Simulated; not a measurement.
**CdS monolayer under uniaxial strain along a, the zigzag direction, with the width clamped**

Wanted: the shifts of the zone-centre modes of CdS monolayer with strain.

Main program and level: unnamed code; DFT PBE, scalar-relativistic, plane waves, PAW; PAW set soft_1.

## (1) The structure

The cell holds 2 atoms: 1 Cd and 1 S. Cell: a = 4.240 Å, b = 4.240 Å, c = 23.800 Å, α = 90.0°, β = 90.0°, γ = 120.0°. Vacuum lies along c. The height across the vacuum is the one that the program set for its solve, not the one typed.

## (2) Bringing the structure to rest

Harmonic phonons are second derivatives at a point where the forces vanish, and they are wanted at zero stress, so atoms and cell are relaxed first. The program lengthens the typed cell of 20.0 Å along the normal to 23.8 Å, as its cut-off of the electrostatics needs, and moves no atom.

input.yaml

```yaml
crystal:
  lattice:
    - [4.24, 0.0, 0.0]
    - [-2.12, 3.67195, 0.0]
    - [0.0, 0.0, 20.0]
  atoms:
    - { symbol: Cd, position: [0.333333, 0.666667, 0.5] }
    - { symbol: S, position: [0.666667, 0.333333, 0.5] }
  periodic: [true, true, false]
kpoints:
  mp_grid: { grid: [9, 9, 1] }
hamiltonian:
  xc: pbe
  pseudopotentials: { kind: paw, paw: { folder: soft_1 } }
scf:
  occupations: { method: gaussian, width: 0.02 }
output:
  forces: true
  stress: true
  eigenvalues: true
  write_density: true
  write_potential: true
  elf: true
  volumetric_format: npy
relax:
  adjacent_minimum: "off"
  f_tol: 0.005
  max_steps: 80
  cell: { stress_2d_tol: 0.02 }
```

Launch:

```bash
> dft run input.yaml --threads 4 --pin off --max-ram 16384MiB --backend cpu --events-out ev --progress --plain --runs-dir out
```

Numbers of over 12 decimals in the logs are rounded to 6 here.

What it wrote:

```text
Warning: crystal.periodic: the lattice vector that does not repeat stood 0.000° off the slab's normal, 20.000 Å along it as the deck builds it. The run solves the slab on a vector along the normal, 23.800 Å long, with every atom where it was (on the deck's vector they left 20.00 Å outside them, and the widest stretch free of ions among them is 0.00 Å). A fractional position that the run reports is one of the run's ce [...]
Warning: the atoms were moved onto the symmetric positions of the space group found under crystal.symmetry.tolerance 1.0e-5 (fractional; no operation is sought that the atoms, as they stand in a round, miss by more than twice it, and no atom is moved by as much as it), and the run uses the moved positions. Before a round's move an operation carried an atom to 4.24e-6 Å from where it should land, the largest such dist [...]
crystal.periodic: the lattice vector that does not repeat stood 0.000° off the slab's normal, 20.000 Å along it as the deck builds it. The run solves the slab on a vector along the normal, 23.800 Å long, with every atom where it was (on the deck's vector they left 20.00 Å outside them, and the widest stretch free of ions among them is 0.00 Å). A fractional position that the run reports is one of the run's cell, which [...]
Engine: dft, aarch64-unknown-linux-gnu
Pseudopotentials: kind: paw
Pseudopotential: Cd, paw, valence charge 20, recommended cutoff 420 eV (normal), soft_1/Cd.paw
Pseudopotential: S, paw, valence charge 6, recommended cutoff 420 eV (normal), soft_1/S.paw
Functional definition: PBE
  parameter kappa = 0.804
  parameter beta = 0.066725
  exchange = pbe_x(kappa = kappa, mu = beta*pi^2/3)
  correlation = pbe_c(beta = beta)
Crystal: 2 atoms, lattice volume = 370.544 Å³
Basis set: ecut = 420 eV, 7225 PW (Γ), exchange–correlation on 60×60×320 points (8 copies of the dense FFT grid, shifted against one another)
Bands: 17, of which v1, the nominal top of the filled ones, is band 13 counted from 1 (12 counted from 0)
Symmetry: 12 space group operations
Space group: P-6m2 (ITA 187), of the structure as read, at distance tolerance 7.2e-5 Å
k-points: 12 of 81 (time reversal used)
Non-local potential: Cd, projectors of the file, l = 0: 3, l = 1: 2, l = 2: 2, l = 3: 1
Non-local potential: S, projectors of the file, l = 0: 2, l = 1: 2, l = 2: 1
PAW form: soft (Blöchl's): semilocal exchange-correlation on the pseudo side does not see the compensation charge
PAW one-centre angular grid: Cd, 590 points (default); XC on 64 Gauss nodes
PAW one-centre angular grid: S, 110 points (default); XC on 64 Gauss nodes
Initial density: superposition of atomic densities (neutral atoms: chi_scale 0, normalization atom)
Initial wavefunctions: pseudopotential atomic-orbital guess
Functional: x = pbe(κ = 0.804, μ = 0.219515), c = pbe(β = 0.066725)
SCF iter   1: F=—  HF=-9158.190015 eV  |F-HF|=—  |Δ(HF+E_count)|=         —  Δρ=1.70e-2  dr2=2.47e0  ethr=3.10e-3  ⟨swp⟩=13.4  Hψ=1757  notcnv=0
preconditioner: auto → Resta (q_TF=auto, 1.752 Å⁻¹)  ε∞=1.5  [insulator: Δε(μ)=2.376 eV  Ē_g=11.166 eV  σ=0.020 eV  W_gap=1.00  n_scr=30 (ndim 8)  ℏωp=8.2 eV  f_vac=0.806  D(μ)=0.00/eV (n_scr^D=0)  ε∞_Penn≈1.5  vacuum switching on, ρ_ref=9.0e-3 e/Å³]
SCF iter   2: F=—  HF=-9157.437038 eV  |F-HF|=—  |Δ(HF+E_count)|=   7.53e-1  Δρ=7.33e-3  dr2=1.38e-1  ethr=3.10e-3  ⟨swp⟩=4.0  Hψ=550  notcnv=0
SCF iter   3: F=—  HF=-9157.406522 eV  |F-HF|=—  |Δ(HF+E_count)|=   3.05e-2  Δρ=2.91e-3  dr2=2.89e-2  ethr=5.30e-4  ⟨swp⟩=3.7  Hψ=589  notcnv=0
SCF iter   4: F=—  HF=-9157.404840 eV  |F-HF|=—  |Δ(HF+E_count)|=   1.68e-3  Δρ=1.39e-3  dr2=5.30e-3  ethr=1.11e-4  ⟨swp⟩=3.1  Hψ=376  notcnv=0
SCF iter   5: F=—  HF=-9157.403543 eV  |F-HF|=—  |Δ(HF+E_count)|=   1.30e-3  Δρ=2.12e-4  dr2=1.25e-4  ethr=2.04e-5  ⟨swp⟩=3.4  Hψ=573  notcnv=0
SCF iter   6: F=—  HF=-9157.403602 eV  |F-HF|=—  |Δ(HF+E_count)|=   5.97e-5  Δρ=3.07e-5  dr2=3.16e-6  ethr=4.79e-7  ⟨swp⟩=2.8  Hψ=408  notcnv=0
SCF iter   7: F=—  HF=-9157.403480 eV  |F-HF|=—  |Δ(HF+E_count)|=   1.23e-4  Δρ=3.65e-6  dr2=4.89e-8  ethr=3.85e-10  ⟨swp⟩=18.2  Hψ=2518  notcnv=0
SCF iter   8: F=-9157.403480 eV  HF=-9157.403480 eV  |F-HF|=6.91e-11  |Δ(HF+E_count)|=   3.20e-8  Δρ=8.74e-7  dr2=1.76e-9  ethr=1.88e-10  ⟨swp⟩=9.8  Hψ=1612  notcnv=0
SCF 1 converged in 8 iterations: F = -9157.403480 eV  dr2 = 1.76e-9
  greatest PAW one-centre occupation: 1.000 electrons in one spin orbital (limit 2), on the Cd atom at site 0 (counted from 0), in its partial waves of l = 0
relax step   1: F+E_penalty+E_count = -9157.40347981 eV  Δ(F+E_penalty+E_count) = +0.000e0 eV  max|allowed force component| = 1.110e-16 eV/Å  Δτ_max = 0.0000 Å  P = +0.179 N/m  Ω = 370.544 Å³  fix = [c, alpha, beta]  reactions: c +0.000 N/m  (8 SCF iters, dr2 threshold 1.00e-7 eV, accepted)
Crystal: 2 atoms, lattice volume = 371.632 Å³
Basis set: ecut = 420 eV, 7249 PW (Γ), exchange–correlation on 60×60×320 points (8 copies of the dense FFT grid, shifted against one another)
Initial density: handed on by an earlier stage of this run
Initial wavefunctions: those handed on with the density
iter 1 solved again at ethr=8.46e-8 eV; its pass at ethr=3.10e-3 eV (dr2=2.20e-5 eV) is discarded
SCF iter   1: F=—  HF=-9157.403819 eV  |F-HF|=—  |Δ(HF+E_count)|=         —  Δρ=6.33e-5  dr2=2.53e-5  ethr=8.46e-8  ⟨swp⟩=4.1  Hψ=1548  notcnv=0
preconditioner: auto → Resta (q_TF=auto, 1.751 Å⁻¹)  ε∞=1.5  [insulator: Δε(μ)=1.636 eV  Ē_g=11.375 eV  σ=0.020 eV  W_gap=1.00  n_scr=30 (ndim 8)  ℏωp=8.2 eV  f_vac=0.815  D(μ)=0.00/eV (n_scr^D=0)  ε∞_Penn≈1.5  vacuum switching on, ρ_ref=9.4e-3 e/Å³]
SCF iter   2: F=—  HF=-9157.403808 eV  |F-HF|=—  |Δ(HF+E_count)|=   1.13e-5  Δρ=2.09e-5  dr2=1.57e-6  ethr=8.46e-8  ⟨swp⟩=2.1  Hψ=313  notcnv=0
SCF iter   3: F=—  HF=-9157.403807 eV  |F-HF|=—  |Δ(HF+E_count)|=   4.34e-7  Δρ=1.01e-5  dr2=3.52e-7  ethr=6.04e-9  ⟨swp⟩=2.9  Hψ=382  notcnv=0
SCF iter   4: F=—  HF=-9157.403807 eV  |F-HF|=—  |Δ(HF+E_count)|=   4.20e-9  Δρ=4.27e-6  dr2=8.70e-8  ethr=3.07e-10  ⟨swp⟩=16.2  Hψ=1994  notcnv=0
SCF iter   5: F=-9157.403807 eV  HF=-9157.403807 eV  |F-HF|=1.21e-9  |Δ(HF+E_count)|=   1.87e-8  Δρ=9.88e-7  dr2=4.65e-9  ethr=3.07e-10  ⟨swp⟩=11.6  Hψ=1480  notcnv=0
SCF 2 converged in 5 iterations: F = -9157.403807 eV  dr2 = 4.65e-9
relax step   2: F+E_penalty+E_count = -9157.40380748 eV  Δ(F+E_penalty+E_count) = -3.277e-4 eV  max|allowed force component| = 2.591e-16 eV/Å  Δτ_max = 0.0000 Å  P = +0.069 N/m  Ω = 371.632 Å³  energy of the carried Pulay correction = -2.540e-5 eV  fix = [c, alpha, beta]  reactions: c +0.000 N/m  (5 SCF iters, dr2 threshold 7.99e-8 eV, accepted)
Crystal: 2 atoms, lattice volume = 372.320 Å³
iter 1 solved again at ethr=3.44e-8 eV; its pass at ethr=3.10e-3 eV (dr2=8.95e-6 eV) is discarded
SCF iter   1: F=—  HF=-9157.403862 eV  |F-HF|=—  |Δ(HF+E_count)|=         —  Δρ=4.01e-5  dr2=1.03e-5  ethr=3.44e-8  ⟨swp⟩=4.1  Hψ=1533  notcnv=0
preconditioner: auto → Resta (q_TF=auto, 1.751 Å⁻¹)  ε∞=1.5  [insulator: Δε(μ)=1.631 eV  Ē_g=11.368 eV  σ=0.020 eV  W_gap=1.00  n_scr=30 (ndim 8)  ℏωp=8.2 eV  f_vac=0.815  D(μ)=0.00/eV (n_scr^D=0)  ε∞_Penn≈1.5  vacuum switching on, ρ_ref=9.4e-3 e/Å³]
SCF iter   2: F=—  HF=-9157.403855 eV  |F-HF|=—  |Δ(HF+E_count)|=   7.17e-6  Δρ=1.36e-5  dr2=6.66e-7  ethr=3.44e-8  ⟨swp⟩=2.0  Hψ=312  notcnv=0
SCF iter   3: F=—  HF=-9157.403854 eV  |F-HF|=—  |Δ(HF+E_count)|=   1.64e-7  Δρ=6.59e-6  dr2=1.52e-7  ethr=2.56e-9  ⟨swp⟩=3.1  Hψ=396  notcnv=0
SCF iter   4: F=—  HF=-9157.403854 eV  |F-HF|=—  |Δ(HF+E_count)|=   6.51e-9  Δρ=2.77e-6  dr2=3.75e-8  ethr=5.85e-10  ⟨swp⟩=2.5  Hψ=313  notcnv=0
SCF iter   5: F=-9157.403854 eV  HF=-9157.403854 eV  |F-HF|=1.29e-9  |Δ(HF+E_count)|=   5.27e-9  Δρ=5.94e-7  dr2=1.79e-9  ethr=4.59e-11  ⟨swp⟩=15.1  Hψ=1783  notcnv=0
SCF 3 converged in 5 iterations: F = -9157.403854 eV  dr2 = 1.79e-9
relax step   3: F+E_penalty+E_count = -9157.40385449 eV  Δ(F+E_penalty+E_count) = -4.701e-5 eV  max|allowed force component| = 1.110e-16 eV/Å  Δτ_max = 0.0000 Å  P = +0.001 N/m  Ω = 372.320 Å³  energy of the carried Pulay correction = -4.143e-5 eV  fix = [c, alpha, beta]  reactions: c +0.000 N/m  (5 SCF iters, dr2 threshold 1.19e-8 eV, accepted)
Initial wavefunctions: pseudopotential atomic-orbital guess (no wavefunctions were taken with the density)
iter 1 solved again at ethr=7.56e-7 eV; its pass at ethr=3.10e-3 eV (dr2=1.96e-4 eV) is discarded
SCF iter   1: F=—  HF=-9157.403713 eV  |F-HF|=—  |Δ(HF+E_count)|=         —  Δρ=1.75e-5  dr2=3.06e-8  ethr=7.56e-7  ⟨swp⟩=5.5  Hψ=2597  notcnv=0
eigensolver tolerance schedule: the retry pair's looser diagonalisation over-reported the residual by 6427.02 of it (diagonalisation noise at an unbounded share of the residual, at the tolerance the schedule requests for it); recorded, not acted on — ethr = c·dr2/N_el stays at c = 1.0e-1
preconditioner: auto → Resta (q_TF=auto, 1.751 Å⁻¹)  ε∞=1.5  [insulator: Δε(μ)=1.632 eV  Ē_g=11.353 eV  σ=0.020 eV  W_gap=1.00  n_scr=30 (ndim 8)  ℏωp=8.2 eV  f_vac=0.815  D(μ)=0.00/eV (n_scr^D=0)  ε∞_Penn≈1.5  vacuum switching on, ρ_ref=9.3e-3 e/Å³]
SCF iter   2: F=—  HF=-9157.403782 eV  |F-HF|=—  |Δ(HF+E_count)|=   6.90e-5  Δρ=8.74e-6  dr2=8.78e-9  ethr=1.18e-10  ⟨swp⟩=4.8  Hψ=661  notcnv=0
SCF iter   3: F=—  HF=-9157.403885 eV  |F-HF|=—  |Δ(HF+E_count)|=   1.03e-4  Δρ=1.62e-6  dr2=2.82e-9  ethr=3.38e-11  ⟨swp⟩=4.1  Hψ=495  notcnv=0
SCF iter   4: F=—  HF=-9157.403893 eV  |F-HF|=—  |Δ(HF+E_count)|=   7.48e-6  Δρ=4.42e-7  dr2=2.17e-10  ethr=1.08e-11  ⟨swp⟩=2.5  Hψ=293  notcnv=0
SCF iter   5: F=—  HF=-9157.403894 eV  |F-HF|=—  |Δ(HF+E_count)|=   1.28e-6  Δρ=1.46e-7  dr2=6.35e-11  ethr=1.00e-12  ⟨swp⟩=3.0  Hψ=409  notcnv=0
SCF iter   6: F=—  HF=-9157.403894 eV  |F-HF|=—  |Δ(HF+E_count)|=   1.04e-8  Δρ=3.69e-8  dr2=4.57e-12  ethr=1.00e-12  ⟨swp⟩=2.7  Hψ=356  notcnv=0
iter 7 met the thresholds in force, and the SCF goes on: an eigenvalue changes by 1.69 meV, over its tolerance of 1.00 meV (output.eigenvalues, Limitations)
SCF iter   7: F=-9157.403894 eV  HF=-9157.403894 eV  |F-HF|=1.62e-9  |Δ(HF+E_count)|=   3.08e-9  Δρ=9.47e-9  dr2=2.72e-13  ethr=1.00e-12  ⟨swp⟩=12.9  Hψ=1245  notcnv=0
SCF iter   8: F=-9157.403894 eV  HF=-9157.403894 eV  |F-HF|=2.66e-10  |Δ(HF+E_count)|=   1.34e-9  Δρ=9.63e-10  dr2=2.29e-15  ethr=1.00e-12  ⟨swp⟩=5.1  Hψ=933  notcnv=0
SCF 4 converged in 8 iterations: F = -9157.403894 eV  dr2 = 2.29e-15
relax step   4: F+E_penalty+E_count = -9157.40389411 eV  Δ(F+E_penalty+E_count) = -3.962e-5 eV  max|allowed force component| = 1.110e-16 eV/Å  Δτ_max = 0.0000 Å  P = +0.001 N/m  Ω = 372.320 Å³  fix = [c, alpha, beta]  reactions: c +0.000 N/m  stress off target by 8.26e-4 N/m on what of the cell is left free  SCF on the basis re-selected at this cell (its energy is not comparable with the rows above)  (8 SCF iters)
basis re-selected at this cell: Δ(F+E_penalty+E_count) = -3.962e-5 eV, ΔP = -0.000 N/m vs the last step (what re-selecting the basis moved, of the pressure what is left beyond the Pulay correction that the steps carried, after the strain that the cell walked since its last selection, with what the two solves' SCF thresholds leave and, on support functions, any second-order correction that the steps lacked; it is no m [...]
SCF converged after 8 iterations
an eigenvalue changed by more than its tolerance at an iteration that met the thresholds in force, so the SCF went on 1 time: the last check found none over its tolerance
Free energy (F): -9157.403894 eV
Harris-Foulkes:  -9157.403894 eV  (|F-HF|=2.66e-10)
Internal energy: -9157.403894 eV  (E = F + TS)
E sigma→0 (E₀):  -9157.403894 eV
Fermi energy:    -4.958651 eV
--- Per-component energies (eV) ---
  E_band       = -830.447866
  E_kinetic    = 545.093781
  E_local      = -24907.603596  (includes V_loc(G=0)·N_el)
  E_nonlocal   = 154.117462
  E_hartree    = 12111.022735
  E_xc         = -244.863366
  E_vxc        = -277.836979  (∫ρ·V_xc dr)
  E_paw        = -4707.409608  (= ΣΔE_a)
  E_vpaw       = -566.264349  (= ΣTr[D̂ρ^β])
  E_aug_tail   = 0.000342  (compensation charges beyond the density's cutoff)
  E_ewald      = 7892.238355
  E_smearing   = -0.000000  (= −TS)
  E_closure    = -0.000000  (closes the sum)
  Σ components = -9157.403894   (vs F -9157.403894, Δ=0.00e0)
--- Forces (eV/Å), atoms counted from 1 ---
  atom   1  Cd     0.00000000    -0.00000000     0.00000000
  atom   2  S      0.00000000     0.00000000     0.00000000
  max |Σ_I F_I| component: 7.40e-17 eV/Å
--- 2D stress c σ (N/m, compression-positive) ---
        0.000826       0.000000       0.000000
        0.000000       0.000826       0.000000
        0.000000       0.000000       0.000000
  P = ½ c Tr σ = 0.0008 N/m
--- Band table (eV; the first three rows and the last of 12) ---
  k-point 0: bands = [... 9 lower, -12.6910, -6.9604, -5.7749, -5.7749, -4.1426, -0.6294 (-0.6311°), -0.3987, 0.5293]
  k-point 1: bands = [... 9 lower, -12.6787, -6.8649, -6.5040, -5.9549, -3.4803, -0.6002 (-0.6011°), -0.2568, 0.6066]
  k-point 2: bands = [... 9 lower, -12.6444, -7.6470, -6.6079, -6.3720, -2.5938, -0.6200 (-0.6201°), 0.0567, 0.8422]
  k-point 11: bands = [... 9 lower, -12.3495, -9.1965, -8.1934, -5.8707, -1.0107, -0.4090, 1.5681, 2.0285]
  ° read free of the cell's end (the report's vacuum.weakly_bound_levels)
--- Relaxed structure (3 steps of the walk, 3 accepted, 1 SCFs on fresh bases) ---
  F+E_penalty+E_count = -9157.40389411 eV   max|allowed force component| = 1.110e-16 eV/Å   (the final SCF, on the basis selected at the relaxed cell)
  cell:  # Å, volume = 372.3197 Å³
    - [4.250150, 0.0, 0.0]
    - [-2.125075, 3.680738, 0.0]
    - [0.0, 0.0, 23.8]
  atoms:
    - { symbol: Cd, position: [0.333333, 0.666667, 0.420168] }
    - { symbol: S, position: [0.666667, 0.333333, 0.420168] }
```

Run time: 11 s. Hardware: 4 threads of Arm Neoverse V1, shared host; peak memory 0.61 GiB; 42 s of CPU time.

Step by step:

| step | energy less that of the first step (eV) | largest force component (eV/Å) | volume (Å³) |
| --- | --- | --- | --- |
| 1 | 0.0000 | 0.0000 | 370.54 |
| 2 | -0.0003 | 0.0000 | 371.63 |
| 3 | -0.0004 | 0.0000 | 372.32 |
| 4* | -0.0004 | 0.0000 | 372.32 |

Relaxation steps marked * repeat the geometry before them on a plane-wave basis chosen anew for their cell, so energy and pressure can jump there.

The run keeps the 12 symmetry operations that it works with, so distortions that break them were not tested.

| cell as run | before | after | change |
| --- | --- | --- | --- |
| a (Å) | 4.240 | 4.250 | +0.2 % |
| b (Å) | 4.240 | 4.250 | +0.2 % |

The relaxed structure:

```
Cd S
1.0
     4.25015    0.00000    0.00000
    -2.12507    3.68074    0.00000
     0.00000    0.00000   23.80000
Cd S
1 1
Direct
  0.33333 0.66667 0.42017
  0.66667 0.33333 0.42017
```

This step gave:

| Quantity | Value |
| --- | --- |
| gap on the k-mesh | 1.632 eV |
| area per atom | 7.822 Å² |

ELF in the ab plane at fractional z = 0.420, with atoms of Cd and S within 0.2 Å of it. It is the smooth field of the valence electrons, not physical close to the nuclei.

Ten even steps from '0' (0.01) to '9' (0.93), each cell a mean:
```
00011122111000
00122332211000
11234553211111
21247973212333
22369963235665
22468632478887
22344324787787
22232248842687
21222378400587
21113686102786
11114786336864
00025788888742
00024688876410
00013444443100
```
Columns run along a (4.3 Å), rows up along b (4.3 Å). Atoms in or near the plane, at fractional coordinates: Cd at (0.33, 0.67), S at (0.67, 0.33).

Valence density in the ab plane at fractional z = 0.420, with atoms of Cd and S within 0.2 Å of it. It is the smooth field of the valence electrons, not physical close to the nuclei.

Values in e/Å³, 14 rows by 14 columns, each cell a mean:
```
 0  0  0  0  0  1  1  1  0  0  0  0  0  0
 0  0  0  0  1  2  3  2  1  0  0  0  0  0
 0  0  0  2  5  9  9  4  1  0  0  0  0  0
 0  0  1  6 15 19 13  4  1  0  0  0  0  0
 0  1  3 12 23 21 11  2  1  0  0  0  0  0
 0  1  5 12 17 11  4  1  0  0  1  1  1  0
 0  1  3  7  7  3  1  1  1  1  1  1  1  1
 0  1  1  2  1  1  0  1  1  1  1  1  1  1
 0  0  0  0  0  0  1  1  1  0  1  1  1  0
 0  0  0  0  0  0  1  1  1  0  1  1  1  0
 0  0  0  0  0  0  1  1  1  1  1  1  0  0
 0  0  0  0  0  0  1  1  1  1  1  0  0  0
 0  0  0  0  0  0  1  1  1  1  0  0  0  0
 0  0  0  0  0  0  0  1  0  0  0  0  0  0
```
Columns run along a (4.3 Å), rows up along b (4.3 Å). Atoms in or near the plane, at fractional coordinates: Cd at (0.33, 0.67), S at (0.67, 0.33).

Electrostatic potential energy in the ab plane at fractional z = 0.420, with atoms of Cd and S within 0.2 Å of it. With pseudopotentials it is smooth inside the atoms' cores, unlike the true potential.

Ten even steps from '0' (-46 eV) to '9' (-1 eV), each cell a mean:
```
99998766789999
99986444689999
99753223589999
98531123689999
87421124799999
85321236887778
75333458742257
86545786200047
88778883011048
99999860020279
99999850001689
99999862136899
99999987789999
99999988899999
```
Columns run along a (4.3 Å; values clipped at the 3rd and 97th percentile), rows up along b (4.3 Å). Atoms in or near the plane, at fractional coordinates: Cd at (0.33, 0.67), S at (0.67, 0.33).

[end of part 1 of 3]

[Logs are printed without paths, hosts, clocks, repeated set-up lines and the standing remarks that a program may print on its own settings, such as how far it seeks lower states.]

[Hosts, paths, dates, database ids (printed as entryN), source tags and the programs' standing remarks are cut or masked in the printed files.]
